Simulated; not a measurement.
# linear Ir chain: one bond drawn out, part 3 of 3

How fast does the current decay across a gap in a linear Ir chain?

DFT PBE, plane waves, PAW; relaxation of a chain's period (the session's first sound run).

So far, conductance of the junction (G₀): step 4 (transmission between the leads, stretch of the bond -0.2 Å …) 4.64; step 9 (stretch of the bond 1.8 Å) 0.429; step 11 (stretch of the bond 2.5 Å) 0.119; step 12 (stretch of the bond 3.3 Å, k-mesh 1×1×4) 0.0225; step 13 (stretch of the bond 4.2 Å, k-mesh 1×1×4) 0.00313.

## Step 16: A repeat with changed settings

This step: DFT PBE, plane waves, PAW; transmission of a junction in a chain; changed: output.transmission.leads = [[0, 15]], scf.max_iter = 80.

The input of the transmission run (1.2 Å) is made doubtful on purpose.

The input, input.yaml:

```yaml
crystal:
  lattice:
    - [7.5, 0.0, 0.0]
    - [0.0, 7.5, 0.0]
    - [0.0, 0.0, 28.596004876]
  atoms:
    - { symbol: Ir, position: [0.5, 0.5, 0.0], spin: 0.46 }
    - { symbol: Ir, position: [0.5, 0.5, 0.079836341], spin: 0.46 }
    - { symbol: Ir, position: [0.5, 0.5, 0.159672683], spin: 0.46 }
    - { symbol: Ir, position: [0.5, 0.5, 0.239509024], spin: 0.46 }
    - { symbol: Ir, position: [0.5, 0.5, 0.319345365], spin: 0.46 }
    - { symbol: Ir, position: [0.5, 0.5, 0.399181707], spin: 0.46 }
    - { symbol: Ir, position: [0.5, 0.5, 0.520981952], spin: 0.46 }
    - { symbol: Ir, position: [0.5, 0.5, 0.600818293], spin: 0.46 }
    - { symbol: Ir, position: [0.5, 0.5, 0.680654635], spin: 0.46 }
    - { symbol: Ir, position: [0.5, 0.5, 0.760490976], spin: 0.46 }
    - { symbol: Ir, position: [0.5, 0.5, 0.840327317], spin: 0.46 }
    - { symbol: Ir, position: [0.5, 0.5, 0.920163659], spin: 0.46 }
magnetization:
  spin_polarized: true
kpoints:
  mp_grid: { grid: [1, 1, 5] }
scf:
  occupations: { method: fermi_dirac, width: 0.05 }
  max_iter: 80
hamiltonian:
  xc: pbe
output:
  transmission:
    e_range: [-2, 2]
    de: 0.035
    kmesh: [1, 1]
    reduced_basis: true
    leads: [[0, 15]]
  dos: { projected: true, e_range: [-4, 3] }
  write_potential: true
  write_density: true
  volumetric_format: npy
```

Started as:

```
$ dft run input.yaml --threads 4 --pin off --max-ram 8192MiB --backend cpu --events-out ev --progress --plain --runs-dir out
```

The job ended after 0.07 s (4 threads of AMD EPYC 7R43, shared host; peak memory 0.092 GiB).

The input was rejected at the start.

The program's message: “Error: inconsistent input (output.transmission.leads, crystal): the lead [0, 15] names a site that the cell does not have: it has 12, counted from 0.”

The change that led to it: output.transmission.leads = [[0, 15]].

## Step 17: The same system on other settings

This step: DFT PBE, plane waves, PAW; transmission of a junction in a chain; changed: scf.occupations.width = null, scf.occupations.method = "tetrahedron_uncorrected", basis.ecutrho_ratio = 4.

The atoms of the transmission run (1.2 Å) are kept and the input is varied, to see whether the result depends on it.

Edit input.yaml of step 16 so:

```diff
@@ -23,4 +23,3 @@
 scf:
-  occupations: { method: fermi_dirac, width: 0.05 }
-  max_iter: 80
+  occupations: { method: tetrahedron_uncorrected }
 hamiltonian:
@@ -33,3 +32,3 @@
     reduced_basis: true
-    leads: [[0, 15]]
+    leads: [[11, 0]]
   dos: { projected: true, e_range: [-4, 3] }
@@ -38 +37,3 @@
   volumetric_format: npy
+basis:
+  ecutrho_ratio: 4
```

Run time: 1.9 min. Hardware: 4 threads; peak memory 3.8 GiB.

Numbers from this step:

```yaml
total_moment: 8.899 μB
absolute_moment: 9.355 μB
transmission_at_the_energy_nearest_the_fermi_level_spin_up: 0.9798
transmission_at_the_energy_nearest_the_fermi_level_spin_down: 1.643
step_of_the_lead_s_hamiltonian: 114.1 meV
conductance_of_the_lead_as_this_run_defines_it: 5.000 G₀
conductance_of_the_junction: 1.265 G₀
```

Transmission against energy, zero at the Fermi level:

| energy (eV) | spin up | spin down |
| --- | --- | --- |
| -2.000 | 0.846 | 0.352 |
| -1.895 | 0.698 | 0.390 |
| -1.790 | 0.603 | 0.381 |
| -1.720 | 0.765 | 0.384 |
| -1.685 | 0.618 | 0.390 |
| -1.615 | 0.610 | 0.409 |
| -1.510 | 0.670 | 0.452 |
| -1.405 | 0.765 | 0.508 |
| -1.300 | 0.890 | 0.575 |
| -1.195 | 1.03 | 0.618 |
| -1.090 | 1.09 | 0.647 |
| -0.985 | 1.21 | 0.661 |
| -0.915 | 1.26 | 0.670 |
| -0.810 | 1.08 | 0.688 |
| -0.705 | 1.07 | 0.715 |
| -0.600 | 1.08 | 0.754 |
| -0.495 | 1.07 | 0.807 |
| -0.390 | 1.05 | 0.861 |
| -0.285 | 1.02 | 0.905 |
| -0.215 | 1.01 | 0.936 |
| -0.110 | 0.991 | 1.02 |
| -0.005 | 0.980 | 1.64 |
| 0.030 | 0.977 | 1.85 |
| 0.100 | 0.975 | 1.23 |
| 0.205 | 0.975 | 1.09 |
| 0.310 | 0.979 | 1.17 |
| 0.415 | 0.984 | 1.24 |
| 0.485 | 0.987 | 1.27 |
| 0.590 | 0.992 | 1.26 |
| 0.695 | 1.00 | 1.22 |
| 0.800 | 1.01 | 1.18 |
| 0.905 | 1.02 | 1.15 |
| 1.010 | 1.03 | 1.13 |
| 1.080 | 1.03 | 1.07 |
| 1.115 | 1.03 | 1.07 |
| 1.185 | 1.03 | 1.08 |
| 1.290 | 1.02 | 1.08 |
| 1.395 | 1.000 | 1.09 |
| 1.500 | 0.979 | 1.11 |
| 1.605 | 0.957 | 1.13 |
| 1.710 | 0.937 | 1.15 |
| 1.815 | 0.917 | 1.17 |
| 1.885 | 0.905 | 1.18 |

Site moment by atom:

| atom | site moment (μB) |
| --- | --- |
| Ir1 | 0.305 |
| Ir2 | 0.640 |
| Ir3 | 0.486 |
| Ir4 | 0.187 |
| Ir5 | 0.567 |
| Ir6 | 0.938 |
| Ir7 | 0.938 |
| Ir8 | 0.567 |
| Ir9 | 0.187 |
| Ir10 | 0.486 |
| Ir11 | 0.640 |
| Ir12 | 0.305 |

It took 1.9 min against 4.8 min for the run it varies, and the conductance is 1.26 G₀ against 1.06 G₀.

Side by side:

| quantity | this run | the run it varies | difference |
| --- | --- | --- | --- |
| total moment (μB) | 8.8990 | 8.8791 | 0.0199 |
| absolute moment (μB) | 9.3555 | 9.3662 | -0.0107 |
| transmission at the energy nearest the Fermi level, spin up | 0.97980 | 0.96252 | 0.0173 |
| transmission at the energy nearest the Fermi level, spin down | 1.6427 | 1.1444 | 0.498 |
| conductance of the lead as this run defines it (G₀) | 4.9997 | 5.0006 | -8.7e-4 |
| conductance of the junction (G₀) | 1.2647 | 1.0588 | 0.206 |

The two runs differ clearly in the transmission at the energy nearest the Fermi level, spin down: 1.64 against 1.14.

## Step 18: Summary of results

| Property | Result |
| --- | --- |
| conductance, bond stretched by -0.2 Å | 4.64 G₀ |
| conductance, bond stretched by 0.3 Å | 4.30 G₀ |
| conductance, bond stretched by 0.7 Å | 2.64 G₀ |
| conductance, bond stretched by 1.2 Å | 1.06 G₀ |
| conductance, bond stretched by 1.8 Å | 0.429 G₀ |
| conductance, bond stretched by 2.5 Å | 0.119 G₀ |
| conductance, bond stretched by 3.3 Å | 0.0225 G₀ |
| conductance, bond stretched by 4.2 Å | 0.00313 G₀ |
| mean slope of −ln G over the 4 widest gaps | 2.06 per Å, one decade in 1.12 Å |

What this shows: The conductance falls from 4.64 G₀ to 0.00313 G₀ as the bond goes from -0.2 to 4.2 Å of stretch. The fit over the 4 widest gaps begins near contact or bends, so its slope of 2.06 per Å is a mean and no vacuum decay constant. The other bonds were kept at the relaxed length, so the jump to contact of a real chain is absent. Transport is coherent and elastic here: the atoms are frozen, so scattering by vibrations plays no part. Spin-orbit coupling is left out, which matters for the bands of heavy atoms. No search over magnetic orders was made; another may lie lower. In 9 runs the program finds the step of the lead's Hamiltonian too large, so longer leads may change the transmission. One term of the program's error estimate for a conductance, of a junction or of the perfect wire, reaches 38 % in this session. For the perfect chain only parallel moments were started; its antiparallel and spiral orders were not tested. The lead's cell of one atom keeps the chain straight and evenly spaced; a zigzag or dimerised form may lie lower.

[Logs are printed without paths, hosts, clocks, repeated set-up lines and the standing remarks that a program may print on its own settings, such as how far it seeks lower states.]

[Hosts, paths, dates, database ids (printed as entryN), source tags and the programs' standing remarks are cut or masked in the printed files.]
